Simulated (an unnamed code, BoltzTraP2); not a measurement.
# Band extrema and thermoelectric coefficients of SrCaTe2 (invented, alpha-NaFeO2 type), part 3 of 3

How do electrons and holes move in SrCaTe2 (invented, alpha-NaFeO2 type)? Find the band edges, their curvature and the transport coefficients against doping.

unnamed code; DFT LDA, scalar-relativistic, plane waves, PAW.

So far. Step 7 (Curvature at the band edges): The refined gap is 1.304 eV, 34 meV under the value on the ground-state mesh, which misses an extremum. Spin–orbit coupling is left out, and with these heavy atoms it can move the edges and change the masses. Step 8 (Transport from the interpolated bands): The thermal density-of-states mass of electrons, 0.89 mₑ, agrees with 0.87 mₑ from the curvature and the valley count.

## Step 9: BoltzTraP2

BoltzTraP2 reads the same dense bands, as an independent check.

This step: DFT LDA, scalar-relativistic, plane waves, PAW; rigid bands, constant relaxation time (BoltzTraP2 26.3.1).

Launch:

```
$ btp2 -vv -n 2 interpolate -m 5 -e -0.1 -E 0.1 boltztrap.boltztrap
$ btp2 -vv -n 2 integrate interpolation.bt2 300:1000:300
```

Numbers of over 12 decimals in the logs are rounded to 6 here.

What it wrote:

```text
[... loader messages cut ...]
INFO    │ successfully loaded a VASP calculation
INFO    │ Fermi energy: 0.298431
INFO    │ Number of independent second-order linear response tensors: 2
INFO    │ Nvalence (before BANDANA) = 52.0
INFO    │ BANDANA output
INFO    │ 21 0.172521 0.232124 True
INFO    │ 22 0.192035 0.243123 True
INFO    │ 23 0.203428 0.273687 True
INFO    │ 24 0.212620 0.273687 True
INFO    │ 25 0.225859 0.274462 True
INFO    │ 26 0.322402 0.405912 True
INFO    │ 27 0.367596 0.420387 True
INFO    │ 28 0.381965 0.439256 True
INFO    │ 29 0.385639 0.451492 True
INFO    │ Nvalence (after BANDANA chops off low and high lying bands) = 10.0
INFO    │ there are 580 irreducible k points in the input
INFO    │ 2900 irreducible k points have been requested
INFO    │ 12 unique rotations
INFO    │ 34800 total k points in the sphere
INFO    │ 3052 irreducible k points have been generated
INFO    │ the interpolation took 0.992 s
INFO    │ about to save the results to <dir>
INFO    │ saving the results took 0.124 s
INFO    │ successfully loaded a BT2 calculation
INFO    │ Fermi energy: 0.298431
INFO    │ sucessfully loaded interpolation.bt2
INFO    │ rebuilding the bands took 0.855 s
INFO    │ computing the DOS took 0.567 s
INFO    │ smoothing the DOS took 0.000516 s
INFO    │ Temperatures: [300. 600. 900.]
INFO    │ Fermi level from DFT: 0.298431
INFO    │ Refined Fermi level: 0.298438
INFO    │ Intrinsic chemical potential for each T: [0.2984382 0.2984382 0.2984382]
INFO    │ Chemical potentials: [0.19902095 0.1994955  0.19997004 0.20044459 0.20091913 0.20139368
INFO    │  ...
INFO    │ computing the FD moments took 0.112 s
INFO    │ trace output file: interpolation.trace
INFO    │ conductivity/seebeck output file: interpolation.condtens
INFO    │ Hall coefficient output file: interpolation.halltens
INFO    │ JSON output file: interpolation.btj
```

Elapsed: 5.4 s, on 2 threads of Arm Neoverse V2, shared host; peak memory 1.3 GiB.

Resolved: 1.6 or more steps of the interpolation mesh to the thermal or Fermi wavevector, and some 400 points in the thermal shell; interpolated between the rows of .condtens and .halltens to the stated doping; y agrees with x. Transport, by row:

| T (K) | doping (cm^-3, + holes) | mu - E_VBM (eV) | S x (uV/K) | S z (uV/K) | sigma/tau x (1/(Ω m s)) | sigma/tau z (1/(Ω m s)) | kappa_e/tau x (W/(m K s)) | kappa_e/tau z (W/(m K s)) | R_H xyz, B along z (cm³/C) | resolved by the mesh |
| --- | --- | --- | --- | --- | --- | --- | --- | --- | --- | --- |
| 300 | -1.00e21 | 1.68 | -25.8 | -27 | 6.99e19 | 7.05e19 | 5.00e14 | 5.05e14 | -0.00537 | yes |
| 300 | -3.00e20 | 1.479 | -59.4 | -59.1 | 2.30e19 | 2.34e19 | 1.58e14 | 1.61e14 | -0.0179 | yes |
| 300 | -1.00e20 | 1.385 | -111.9 | -111.7 | 7.95e18 | 8.17e18 | 5.13e13 | 5.23e13 | -0.0546 | no |
| 300 | -3.00e19 | 1.326 | -191.4 | -192.2 | 2.48e18 | 2.53e18 | 1.45e13 | 1.48e13 | -0.18 | yes |
| 300 | -1.00e19 | 1.289 | -278.5 | -279.7 | 8.36e17 | 8.52e17 | 4.72e12 | 4.78e12 | -0.537 | yes |
| 300 | -1.00e18 | 1.226 | -473.2 | -474.7 | 8.42e16 | 8.55e16 | 4.65e11 | 4.71e11 | -5.35 | no |
| 300 | 1.00e18 | 0.0704 | 499.4 | 478.1 | 5.08e16 | 5.72e16 | 2.93e11 | 3.49e11 | 8.83 | yes |
| 300 | 1.00e19 | 0.0076 | 304.6 | 288.1 | 5.09e17 | 5.54e17 | 2.93e12 | 3.36e12 | 0.885 | yes |
| 300 | 3.00e19 | -0.0274 | 216.4 | 205.5 | 1.53e18 | 1.60e18 | 8.85e12 | 9.72e12 | 0.294 | yes |
| 300 | 1.00e20 | -0.0796 | 129 | 126.7 | 5.03e18 | 5.01e18 | 3.09e13 | 3.16e13 | 0.0869 | yes |
| 300 | 3.00e20 | -0.159 | 70.9 | 70.6 | 1.44e19 | 1.41e19 | 9.45e13 | 9.45e13 | 0.0281 | yes |
| 300 | 1.00e21 | -0.3155 | 32.7 | 35.5 | 4.03e19 | 4.00e19 | 2.86e14 | 2.85e14 | 0.00847 | yes |
| 600 | -1.00e21 | 1.674 | -54.3 | -54.8 | 6.88e19 | 6.95e19 | 9.42e14 | 9.57e14 | -0.00539 | yes |
| 600 | -3.00e20 | 1.466 | -111 | -110 | 2.26e19 | 2.29e19 | 2.84e14 | 2.89e14 | -0.018 | yes |
| 600 | -1.00e20 | 1.358 | -183.9 | -183.2 | 7.78e18 | 7.95e18 | 9.16e13 | 9.30e13 | -0.0542 | yes |
| 600 | -3.00e19 | 1.276 | -278 | -277.7 | 2.37e18 | 2.42e18 | 2.69e13 | 2.73e13 | -0.181 | yes |
| 600 | -1.00e19 | 1.214 | -369.7 | -369.5 | 7.96e17 | 8.13e17 | 8.90e12 | 9.01e12 | -0.542 | yes |
| 600 | -1.00e18 | 1.092 | -566.7 | -566.6 | 7.98e16 | 8.15e16 | 8.85e11 | 8.95e11 | -5.41 | yes |
| 600 | 1.00e18 | 0.2118 | 592.4 | 586.5 | 4.86e16 | 4.96e16 | 5.28e11 | 5.58e11 | 8.69 | yes |
| 600 | 1.00e19 | 0.0908 | 394.9 | 389.7 | 4.85e17 | 4.94e17 | 5.30e12 | 5.57e12 | 0.868 | yes |
| 600 | 3.00e19 | 0.0297 | 302.4 | 298.3 | 1.45e18 | 1.46e18 | 1.60e13 | 1.66e13 | 0.289 | yes |
| 600 | 1.00e20 | -0.0469 | 205.6 | 203.7 | 4.76e18 | 4.75e18 | 5.41e13 | 5.51e13 | 0.0861 | yes |
| 600 | 3.00e20 | -0.1409 | 128.2 | 128.3 | 1.36e19 | 1.35e19 | 1.65e14 | 1.65e14 | 0.0284 | yes |
| 600 | 1.00e21 | -0.3046 | 68.6 | 69.2 | 3.91e19 | 3.89e19 | 5.29e14 | 5.24e14 | 0.00852 | yes |
| 900 | -1.00e21 | 1.663 | -80.5 | -80.9 | 6.76e19 | 6.84e19 | 1.33e15 | 1.35e15 | -0.0054 | yes |
| 900 | -3.00e20 | 1.443 | -150.8 | -150.2 | 2.20e19 | 2.24e19 | 3.93e14 | 4.00e14 | -0.018 | yes |
| 900 | -1.00e20 | 1.316 | -232.4 | -231.7 | 7.55e18 | 7.69e18 | 1.28e14 | 1.30e14 | -0.0542 | yes |
| 900 | -3.00e19 | 1.207 | -330.9 | -330.2 | 2.29e18 | 2.34e18 | 3.81e13 | 3.87e13 | -0.181 | yes |
| 900 | -1.00e19 | 1.117 | -423.9 | -423.3 | 7.66e17 | 7.81e17 | 1.26e13 | 1.28e13 | -0.542 | yes |
| 900 | -1.00e18 | 0.9366 | -620.7 | -620.1 | 7.68e16 | 7.84e16 | 1.36e12 | 1.38e12 | -5.41 | yes |
| 900 | 1.00e18 | 0.3771 | 645.9 | 643.5 | 4.54e16 | 4.56e16 | 9.13e11 | 9.27e11 | 8.65 | yes |
| 900 | 1.00e19 | 0.1971 | 450.5 | 448.3 | 4.53e17 | 4.54e17 | 7.39e12 | 7.48e12 | 0.868 | yes |
| 900 | 3.00e19 | 0.1087 | 357 | 355.1 | 1.35e18 | 1.35e18 | 2.22e13 | 2.24e13 | 0.289 | yes |
| 900 | 1.00e20 | 0.0045 | 257.4 | 256.3 | 4.44e18 | 4.43e18 | 7.43e13 | 7.43e13 | 0.0866 | yes |
| 900 | 3.00e20 | -0.1095 | 173.8 | 173.5 | 1.28e19 | 1.27e19 | 2.24e14 | 2.21e14 | 0.0288 | yes |
| 900 | 1.00e21 | -0.2855 | 101.2 | 100.6 | 3.74e19 | 3.72e19 | 7.23e14 | 7.00e14 | 0.00864 | yes |

Where its mesh resolves the carriers it lies within 2 µV/K of the own sums, in the mean over directions.

## Step 10: Outcome

```json
{"gap": "1.304 eV, indirect", "valence-band maximum": "Γ", "conduction-band minimum": "F", "electron masses (mₑ)": "0.231, 0.236, 1.36", "electron valleys": "3", "hole masses along [100], from the top branch down (mₑ)": "0.521, 0.606, 0.153", "hole masses along [001], from the top branch down (mₑ)": "0.157, 0.536, 0.536", "Seebeck coefficient at 300 K, n-type 1e19 cm⁻³ (x, y, z)": "-280, -280, -281 µV/K", "Seebeck coefficient at 300 K, p-type 1e19 cm⁻³ (x, y, z)": "305, 305, 290 µV/K"}
```

In words: SrCaTe2 (invented, alpha-NaFeO2 type) has an indirect gap of 1.30 eV at this level, from Γ to F, with conductivity masses of 0.32 mₑ (from the curvature) for electrons and 0.54 mₑ (thermal average) for holes. The conduction valley is strongly anisotropic: its heaviest mass is 5.9 times its lightest. At 1e20 cm⁻³ and 300 K the power factor over τ is larger for electrons, by a factor of 1.2; equal relaxation times are assumed, which favours heavy bands. BoltzTraP2 and the finer own interpolation differ by 0 µV/K in the median over 34 shared points, 1 at most. Between 1e17 and 1e18 cm⁻³ the Seebeck coefficient of holes falls by 198 µV/K, the (k/e) ln 10 = 198 µV/K a decade of a non-degenerate gas. Semilocal functionals usually give gaps that are too small, and light masses that are too light along with them. Spin–orbit coupling is left out, which can shift and split bands of the heavier elements. The structure was built on a prototype and is not known to exist; its stability against other structures was not tested.

[Launcher and loader lines and one remark on files are left out of these logs.]

[Logs are printed without paths, hosts, clocks, repeated set-up lines and the standing remarks that a program may print on its own settings, such as how far it seeks lower states.]

[Hosts, paths, dates, database ids (printed as entryN), source tags and the programs' standing remarks are cut or masked in the printed files.]
